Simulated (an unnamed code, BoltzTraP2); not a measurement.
# Band extrema and thermoelectric coefficients of AlBP2 (invented, CuAu-ordered zincblende type), part 4 of 4

Wanted: the gap, valleys, effective masses and constant-relaxation-time transport of AlBP2 (invented, CuAu-ordered zincblende type).

unnamed code; DFT PBEsol, scalar-relativistic, plane waves, PAW.

So far, hole density-of-states mass at 300 K (m_e): step 10 (transport from the interpolated bands) 1.21.

## (11) BoltzTraP2

A public code on the same bands checks the own sums.

This step: DFT PBEsol, scalar-relativistic, plane waves, PAW; rigid bands, constant relaxation time (BoltzTraP2 26.3.1).

Launch:

```sh
btp2 -vv -n 2 interpolate -m 10 -e -0.1 -E 0.1 boltztrap.boltztrap
btp2 -vv -n 2 integrate interpolation.bt2 200:900:200
```

Numbers of over 12 decimals in the logs are rounded to 6 here.

The program printed:

```text
[... loader messages cut ...]
INFO    │ successfully loaded a VASP calculation
INFO    │ Fermi energy: 0.283902
INFO    │ Number of independent second-order linear response tensors: 2
INFO    │ Nvalence (before BANDANA) = 16.0
INFO    │ BANDANA output
INFO    │ 5 0.090269 0.250902 True
INFO    │ 6 0.106113 0.274401 True
INFO    │ 7 0.106113 0.274401 True
INFO    │ 8 0.293404 0.414176 True
INFO    │ 9 0.300651 0.414176 True
INFO    │ 10 0.310900 0.458225 True
INFO    │ 11 0.322524 0.475658 True
INFO    │ Nvalence (after BANDANA chops off low and high lying bands) = 6.0
INFO    │ there are 315 irreducible k points in the input
INFO    │ 3150 irreducible k points have been requested
INFO    │ 16 unique rotations
INFO    │ 50400 total k points in the sphere
INFO    │ 3618 irreducible k points have been generated
INFO    │ the interpolation took 0.81 s
INFO    │ about to save the results to <dir>
INFO    │ saving the results took 0.195 s
INFO    │ successfully loaded a BT2 calculation
INFO    │ Fermi energy: 0.283902
INFO    │ sucessfully loaded interpolation.bt2
INFO    │ rebuilding the bands took 1.06 s
INFO    │ computing the DOS took 0.358 s
INFO    │ smoothing the DOS took 0.00108 s
INFO    │ Temperatures: [200. 400. 600. 800.]
INFO    │ Fermi level from DFT: 0.283902
INFO    │ Refined Fermi level: 0.283719
INFO    │ Intrinsic chemical potential for each T: [0.28371896 0.28371896 0.28371896 0.28371896]
INFO    │ Chemical potentials: [0.11405635 0.11437288 0.11468942 ... 0.45243197 0.4527485  0.45306504]
INFO    │ computing the FD moments took 0.728 s
INFO    │ trace output file: interpolation.trace
INFO    │ conductivity/seebeck output file: interpolation.condtens
INFO    │ Hall coefficient output file: interpolation.halltens
INFO    │ JSON output file: interpolation.btj
```

Run time: 8.5 s. Hardware: 2 threads of AMD EPYC 7R43, shared host; peak memory 0.48 GiB.

Resolved: 1.6 or more steps of the interpolation mesh to the thermal or Fermi wavevector, and some 400 points in the thermal shell; interpolated between the rows of .condtens and .halltens to the stated doping; y agrees with x. Transport, by row, the first 40 of 48 rows:

```
T (K)  doping (cm^-3, + holes)  mu - E_VBM (eV)  S x (uV/K)  S z (uV/K)  sigma/tau x (1/(Ω m s))  sigma/tau z (1/(Ω m s))  kappa_e/tau x (W/(m K s))  kappa_e/tau z (W/(m K s))  R_H xyz, B along z (cm³/C)  resolved by the mesh
  200                 -1.00e21            0.769       -34.8       -20.6                  4.41e19                  4.97e19                    2.08e14                    2.42e14                    -0.00408                    no
  200                 -3.00e20           0.6263         -53       -55.4                  1.40e19                  1.72e19                    6.51e13                    7.94e13                     -0.0131                    no
  200                 -1.00e20           0.5633       -92.5      -101.2                  5.54e18                  6.25e18                    2.43e13                    2.89e13                     -0.0499                    no
  200                 -3.00e19           0.5218      -168.5      -175.1                  1.86e18                  2.05e18                    7.16e12                    7.96e12                      -0.185                    no
  200                 -1.00e19           0.4958      -251.4      -262.6                  6.44e17                  6.84e17                    2.41e12                    2.54e12                       -0.57                    no
  200                 -1.00e18           0.4527      -442.1      -458.6                  6.60e16                  6.76e16                    2.45e11                    2.44e11                       -5.73                    no
  200                  1.00e18           0.0511       513.3       437.1                  5.93e16                  5.62e16                    1.96e11                    2.20e11                        1.42                    no
  200                  1.00e19           0.0075       308.5       246.6                  6.64e17                  5.50e17                    2.13e12                    2.24e12                       0.134                    no
  200                  3.00e19          -0.0195       203.4       167.6                  2.38e18                  1.61e18                    7.35e12                    6.66e12                      0.0424                    no
  200                  1.00e20          -0.0628        84.1        98.1                  8.83e18                  5.08e18                    3.33e13                    2.08e13                      0.0118                    no
  200                  3.00e20          -0.1356        71.1        49.6                  2.50e19                  1.38e19                    9.93e13                    6.06e13                     0.00337                    no
  200                  1.00e21           -0.283        29.3        34.1                  7.39e19                  3.49e19                    2.94e14                    1.58e14                      0.0013                    no
  400                 -1.00e21           0.7653       -60.2       -48.1                  4.40e19                  4.92e19                    4.19e14                    4.50e14                    -0.00388                   yes
  400                 -3.00e20           0.6186      -104.4        -104                  1.38e19                  1.68e19                    1.22e14                    1.39e14                     -0.0139                   yes
  400                 -1.00e20           0.5455      -168.2      -173.7                  5.11e18                  6.01e18                    4.16e13                    4.72e13                     -0.0471                    no
  400                 -3.00e19           0.4898      -257.2      -264.7                  1.63e18                  1.87e18                    1.25e13                    1.42e13                      -0.169                   yes
  400                 -1.00e19           0.4475      -347.1      -355.6                  5.56e17                  6.31e17                    4.18e12                    4.70e12                      -0.518                   yes
  400                 -1.00e18           0.3661      -540.3      -550.5                  5.64e16                  6.35e16                    5.24e11                    5.38e11                        -5.2                   yes
  400                  1.00e18           0.1352       559.1         534                  7.71e16                  5.11e16                    5.99e11                    4.52e11                        1.22                   yes
  400                  1.00e19           0.0535       361.5       340.5                  7.81e17                  5.06e17                    5.35e12                    3.64e12                       0.121                   yes
  400                  3.00e19           0.0105       265.9       250.4                  2.39e18                  1.50e18                    1.69e13                    1.08e13                      0.0398                   yes
  400                  1.00e20          -0.0474       166.8       158.7                  8.03e18                  4.79e18                    6.32e13                    3.59e13                      0.0115                    no
  400                  3.00e20          -0.1269        98.5        89.3                  2.34e19                  1.30e19                    1.88e14                    1.08e14                      0.0036                    no
  400                  1.00e21          -0.2776          52        43.4                  6.72e19                  3.37e19                    6.08e14                    3.10e14                     0.00146                   yes
  600                 -1.00e21            0.759       -87.6       -72.1                  4.44e19                  4.83e19                    6.28e14                    6.39e14                    -0.00371                   yes
  600                 -3.00e20           0.6045      -147.1      -141.2                  1.37e19                  1.63e19                    1.80e14                    1.90e14                     -0.0139                   yes
  600                 -1.00e20           0.5181      -221.7      -221.2                  4.85e18                  5.72e18                    6.01e13                    6.35e13                      -0.045                   yes
  600                 -3.00e19           0.4446      -315.6      -317.8                  1.51e18                  1.76e18                    1.92e13                    1.98e13                      -0.157                   yes
  600                 -1.00e19           0.3848      -397.7      -405.1                  5.15e17                  5.96e17                    1.01e13                    8.83e12                      -0.466                   yes
  600                 -1.00e18           0.2817      -193.2      -347.2                  1.03e17                  1.02e17                    2.19e13                    1.55e13                       -1.38                   yes
  600                  1.00e18            0.217       375.4       227.7                  1.30e17                  9.00e16                    1.79e13                    1.73e13                       0.287                   yes
  600                  1.00e19           0.1137       403.6       384.1                  7.82e17                  4.72e17                    1.11e13                    7.87e12                       0.116                   yes
  600                  3.00e19           0.0533       314.2       299.8                  2.33e18                  1.38e18                    2.62e13                    1.53e13                      0.0391                   yes
  600                  1.00e20          -0.0219       215.5       203.7                  7.72e18                  4.46e18                    8.81e13                    4.78e13                      0.0116                   yes
  600                  3.00e20          -0.1126       135.8       125.5                  2.23e19                  1.23e19                    2.74e14                    1.42e14                     0.00389                   yes
  600                  1.00e21          -0.2687        77.7        64.2                  6.54e19                  3.27e19                    9.28e14                    4.26e14                     0.00147                   yes
  800                 -1.00e21           0.7496      -113.4       -95.1                  4.50e19                  4.75e19                    8.42e14                    8.20e14                    -0.00356                   yes
  800                 -3.00e20           0.5845      -183.1      -171.7                  1.37e19                  1.58e19                    2.43e14                    2.40e14                     -0.0135                   yes
  800                 -1.00e20           0.4831      -261.3      -255.3                  4.73e18                  5.49e18                    8.93e13                    8.46e13                     -0.0426                   yes
  800                 -3.00e19           0.3918      -333.4      -341.5                  1.50e18                  1.72e18                    5.83e13                    4.31e13                      -0.136                   yes
```

Where its mesh resolves the carriers it lies within 2 µV/K of the own sums, in the mean over directions.

## (12) What came out

```json
{
  "gap": "0.503 eV, indirect",
  "valence-band maximum": "Γ",
  "conduction-band minimum": "Γ–M at 0.84",
  "electron masses (mₑ)": "0.375, 0.377, 0.597",
  "electron valleys": "4",
  "hole masses along [100], from the top branch down (mₑ)": "6.43, 0.138",
  "hole masses along [001], from the top branch down (mₑ)": "0.457, 0.457",
  "Seebeck coefficient at 300 K, n-type 1e19 cm⁻³ (x, y, z)": "-305, -305, -316 µV/K",
  "Seebeck coefficient at 300 K, p-type 1e19 cm⁻³ (x, y, z)": "324, 324, 303 µV/K"
}
```

AlBP2 (invented, CuAu-ordered zincblende type) has an indirect gap of 0.50 eV at this level, from Γ to Γ–M at 0.84, with conductivity masses of 0.43 mₑ (from the curvature) for electrons and 0.41 mₑ (thermal average) for holes. The conduction valley is anisotropic: its heaviest mass is 1.6 times its lightest. A second conduction valley lies only 0.089 eV higher and fills at high doping or temperature. The valence top is 2-fold degenerate, so holes have several branches whose masses depend on direction. At 1e20 cm⁻³ and 300 K the power factor over τ is larger for holes, by a factor of 1.2; equal relaxation times are assumed, which favours heavy bands. At low doping and high temperature, carriers excited across this gap cut the Seebeck coefficient and raise the Lorenz number. BoltzTraP2 and the finer own interpolation differ by 1 µV/K in the median over 12 shared points, 1 at most. Between 1e17 and 1e18 cm⁻³ the Seebeck coefficient of holes falls by 198 µV/K, the (k/e) ln 10 = 198 µV/K a decade of a non-degenerate gas. Semilocal functionals usually give gaps that are too small, and light masses that are too light along with them. The structure was built on a prototype and is not known to exist; its stability against other structures was not tested.

[Launcher and loader lines and one remark on files are left out of these logs.]

[Logs are printed without paths, hosts, clocks, repeated set-up lines and the standing remarks that a program may print on its own settings, such as how far it seeks lower states.]

[Hosts, paths, dates, database ids (printed as entryN), source tags and the programs' standing remarks are cut or masked in the printed files.]
